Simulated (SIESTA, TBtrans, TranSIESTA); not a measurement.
# Transport through 1 layer of Rh in Ta(100), on the host's in-plane sites, first of a series, part 4 of 4

Aim: the trend of the conductance over a series that starts from 1 layer of Rh in Ta(100), on the host's in-plane sites. The current runs along the third cell vector; the first and last atoms are layers of the leads.

SIESTA 5.4.2, TranSIESTA 5.4.2 and TBtrans 5.4.2; PBE, numerical atomic orbitals (DZP), PseudoDojo norm-conserving files converted to PSML; Green functions with half-infinite leads (the session's first sound run).

So far, conductance (G₀): step 4 (T(E) at 0 V, 14 atoms, case layers 1) 1.23; step 6 (2 layers of Rh in Ta(100), on the host's in-plane sites, case …) 1.09; step 8 (16 atoms, case layers 3) 1.01; step 10 (16 atoms, case layers 4) 0.949; step 12 (18 atoms, case layers 5) 0.981.

## Step 14: T(E) at 0 V, 18 atoms, case layers 6

This step: PBE, numerical atomic orbitals (DZP), PseudoDojo norm-conserving files converted to PSML; open system by non-equilibrium Green functions (TBtrans 5.4.2).

TBT.fdf

```
TS.Voltage 0 eV
%block TBT.k
  16 0 0 0.0
  0 16 0 0.0
  0 0 1 0.0
%endblock TBT.k
%block TBT.Contour.line
  from -1.02 eV to 1.02 eV
  delta 0.04 eV
  method mid-rule
%endblock TBT.Contour.line
TBT.T.Bulk true
TBT.DOS.Gf true
TBT.T.Eig 0
TBT.Elecs.Eta 0.0001 eV
%include DEV.fdf
```

Run with:

```sh
OMP_NUM_THREADS=1 mpirun -n 4 tbtrans TBT.fdf > s5.tbt0.out
```

Output:

```text
[set-up: chosen lines alone; mixer, timer, moment and ruler lines and repeats of a warning are left out throughout]
                           *  WELCOME TO TBtrans  *
reinit: Reading from file TBT.fdf
reinit: System Label: DEV
tbt: Number of transport k-points = 130
tbt: Electronic temperature (reference)             =  300.0000 K
tbt: No applied bias
tbt:           >> Electrodes <<
tbt: >> Left
tbt:   Chemical shift                               =    0.000000 eV
tbt:   Electronic temperature                       =  300.000000 K
[...]
tbt:   Electronic temperature                       =  300.000000 K
tbt:   Electrode self-energy imaginary Eta          =  0.1000E-03 eV
ts:              >> TBtrans contour <<
 Left principal cell is perfect!
 Right principal cell is perfect!
Region (10): [A]-device
  [ 5 -- 14 ]
  [ 1 -- 4 ]
  [ 5 -- 9 ]
  [ 15 -- 18 ]
  [ 10 -- 14 ]
Region (3): [TRI] device region
tbt: [memory] sum of electrode and sparse: 11.629 MB
tbt: Estimated file size of DEV.TBT.nc: 8.734 MB
[...]
Currents (ensure entire Fermi function window):
Left -> Right, V [V] / I [A]:  0.00000     V /  0.00000     A
Left -> Right, V [V] / P [W]:  0.00000     V /  0.00000     W
```

Wall time 93 s (4 MPI ranks of Arm Neoverse V1, shared host); peak memory 0.21 GiB.

One spin. Table of transmission by energy, zero at the Fermi level:

energy (eV), transmission and a bar from the least value:
```
   -1.000       0.74 ################
   -0.960       0.79 ##################
   -0.880       0.83 ###################
   -0.840       0.77 #################
   -0.800       0.71 ###############
   -0.720       0.63 ############
   -0.680       0.70 ###############
   -0.640       0.68 ##############
   -0.560       0.81 ###################
   -0.520       0.84 ####################
   -0.440       1.03 ##########################
   -0.400       1.14 ##############################
   -0.360       1.04 ###########################
   -0.280       1.03 ##########################
   -0.240       1.00 #########################
   -0.200       0.93 #######################
   -0.120       0.86 ####################
   -0.080       0.80 ##################
   -0.040       0.77 #################
    0.000       0.75 ################
    0.040       0.75 ################
    0.080       0.74 ################
    0.120       0.74 ################
    0.200       0.86 ####################
    0.240       0.78 ##################
    0.280       0.70 ###############
    0.360       0.71 ###############
    0.400       0.72 ###############
    0.440       0.70 ###############
    0.520       0.65 #############
    0.560       0.59 ###########
    0.640       0.50 ########
    0.680       0.48 #######
    0.720       0.49 #######
    0.800       0.41 #####
    0.840       0.37 ###
    0.880       0.31 #
    0.960       0.31 ##
    1.000       0.27
```

The conductance is 0.759 G0, 0.62 times that of the case layers 1. Per area that is a resistance of 0.00187 Ω µm², or 1.32 fΩ m² once the contact resistance of the lead's 2.557 channels (thermal mean) is taken off.

## Step 15: The series together

The series side by side:

```tsv
case	conductance (G₀)
layers 1	1.225
layers 2	1.085
layers 3	1.008
layers 4	0.9485
layers 5	0.9807
layers 6	0.7590
```

The runs together. The transmission by energy, zero at the Fermi level:

```tsv
energy (eV)	layers 1	layers 2	layers 3	layers 4	layers 5	layers 6
-1.000	0.839	0.859	0.769	0.703	0.815	0.744
-0.960	0.842	0.874	0.835	0.735	0.769	0.795
-0.920	0.818	0.855	0.852	0.710	0.812	0.819
-0.800	0.788	0.807	0.775	0.616	0.670	0.713
-0.720	0.761	0.789	0.792	0.598	0.567	0.626
-0.600	0.796	0.754	0.844	0.585	0.652	0.686
-0.520	0.854	0.802	0.812	0.707	0.839	0.839
-0.400	0.940	0.912	0.909	0.694	0.950	1.14
-0.320	1.08	0.973	1.10	0.805	1.07	1.05
-0.280	1.14	1.02	1.16	0.810	1.12	1.03
-0.200	1.22	1.10	1.12	0.893	1.17	0.925
-0.120	1.26	1.16	1.12	0.944	1.06	0.862
-0.040	1.24	1.12	1.06	0.967	1.01	0.767
0.000	1.21	1.10	1.01	0.940	0.990	0.748
0.120	1.20	0.945	0.905	0.844	0.860	0.744
0.200	1.19	0.974	0.826	0.753	0.824	0.862
0.320	1.14	0.955	0.666	0.743	0.787	0.664
0.400	1.09	0.922	0.579	0.693	0.787	0.716
0.480	1.02	0.811	0.476	0.589	0.730	0.652
0.600	0.800	0.729	0.407	0.453	0.513	0.542
0.720	0.719	0.615	0.408	0.438	0.393	0.485
0.800	0.546	0.619	0.398	0.502	0.332	0.411
0.880	0.502	0.583	0.412	0.384	0.379	0.308
1.000	0.487	0.481	0.354	0.248	0.298	0.269
```

## Step 16: The series

This step: conductance over a series of junctions (SIESTA post-processed).

The members are gathered to read the trend.

Conductance against layers:

```tsv
layers	conductance (G0 = 2e²/h, a cell)
1.00	1.23
2.00	1.09
3.00	1.01
4.00	0.949
5.00	0.981
6.00	0.759
```

## Step 17: What came out

| Quantity | Value |
| --- | --- |
| conductance, layers 1 | 1.23 G₀ |
| conductance, layers 6 | 0.759 G₀ |

**Reading.** The conductance goes from 1.23 to 0.759 G0 as the number of layers goes from 1 to 6, falling but for a rise from 4 to 5. In the case layers 1 the junction passes 48 % of what the lead's channels allow. The geometry stands as built, unrelaxed; at zero bias the first case bears forces up to 1.3 eV/Å on atoms away from the electrode layers. The transverse mesh and the energy step were not refined, so the conductance is not shown to be converged. TranSIESTA warns that the electrodes have fewer than the 20 k-points along the current that it recommends. The film keeps the host's in-plane lattice and layer stacking, a strained phase that need not be stable. On a (100) face fcc and bcc stackings are joined by the ratio c/a, 1 for bcc and 1.41 for fcc; the thickest film has 0.77. Spin-orbit coupling is left out. Of the session's 22 records, 8 are not shown: repeated electrode runs and relaxations, cycles of the same form as earlier ones, some side tests of settings, or summaries that rest on unsound runs.

[Logs are printed without paths, hosts, clocks, repeated set-up lines and the standing remarks that a program may print on its own settings, such as how far it seeks lower states.]

[Hosts, paths, dates, database ids (printed as entryN), source tags and the programs' standing remarks are cut or masked in the printed files.]

[The hand estimate by Mott's formula is printed only where it lies within 25 % of the full integral.]
